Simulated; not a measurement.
# Al2SSe under WSi2As4, AA': dipole of the cell against applied field, fitted and tested on a withheld row

System: Al2SSe under WSi2As4, AA', 1 Se, 2 Al, 1 S, 4 As, 2 Si and 1 W in the cell. Cell as run: a = 3.585, b = 3.585, c = 36.512 Å, angles 90.0, 90.0, 120.0°, 11 atoms. From the study “Stack of Al2SSe under WSi2As4, upper layer turned by 180° in a perpendicular field”.

Method: plane-wave DFT, PBE-D3(BJ), built-in PAW; response to a field along the normal, atoms held. The program's warnings: xc potential rough in thin density. Semilocal functionals give gaps that are too small, and excitons are not included. The field series itself is without spin-orbit coupling. The outer anions sit over the metal atoms, one of several polytypes of such layers and not the lowest for every compound.

Computed values, one withheld:

```csv
applied field (V/Å),dipole of the cell (e·Å)
-0.25,-0.2954
-0.03,-0.0431
0,-0.0087
0.03,0.0257
0.15,?
0.25,0.2787
```

**Question.** What dipole of the cell should the row at applied field = 0.15 V/Å hold? Fit a suitable law to the other rows.

**Law.** In a weak field the induced dipole is proportional to the field, so the points should lie on a straight line whose intercept is the permanent dipole. In symbols, p = c0 + c1 F, with dipole of the cell in e·Å.

**Fit.** Least squares on 5 rows: the means are 0 for F and -0.00856 for the value; the sums about the means are Sxx = 0.1268 and Sxy = 0.145589. So c1 = Sxy/Sxx = 1.14818 and c0 = -0.00856 − c1 × 0 = -0.00856.

```csv
applied field (V/Å),computed,fit,computed − fit
-0.25,-0.2954,-0.29561,0.00021
-0.03,-0.0431,-0.04301,-0.00009
0,-0.0087,-0.00856,-0.00014
0.03,0.0257,0.02589,-0.00019
0.25,0.2787,0.27848,0.00022
```

The slope, 1.15 e Å²/V, is the response of the cell; times 14.40 eV Å it is a polarisability volume α of 16.5 Å³. Over the cell's area of 11.13 Å², 4πα/A = 18.7 Å, which in a slab model is d (1 − 1/ε).

**Prediction.** At applied field = 0.15 V/Å the law predicts 0.16367 e·Å. The computed value is 0.1634 e·Å, 0.00027 below the prediction (0.2 % of it). The row lies between fitted rows, so this is an interpolation. The miss is 1.5 times the rms residual of the fit, 0.00017.

Wall times in the study that this comes from, which may hold more runs than are used here (PBE-D3(BJ), Al2Si2As4WSeS, 11 atoms, k-mesh 18×18×1, cutoff 420 eV), all on 4 threads of Intel Xeon Platinum 8488C (Sapphire Rapids), shared host:

| run | runs | wall time |
| --- | --- | --- |
| SCF, bands and DOS | 2 | 70 to 71 s each |
| SCF and bands | 4 | 40 to 47 s each |

[Logs are printed without paths, hosts, clocks, repeated set-up lines and the standing remarks that a program may print on its own settings, such as how far it seeks lower states.]

[Hosts, paths, dates, database ids (printed as entryN), source tags and the programs' standing remarks are cut or masked in the printed files.]

[Maps of the electrostatic potential energy from the program leave out the sawtooth potential of an applied field or a dipole correction, so their vacuum need not be flat; planar profiles and work functions include it.]
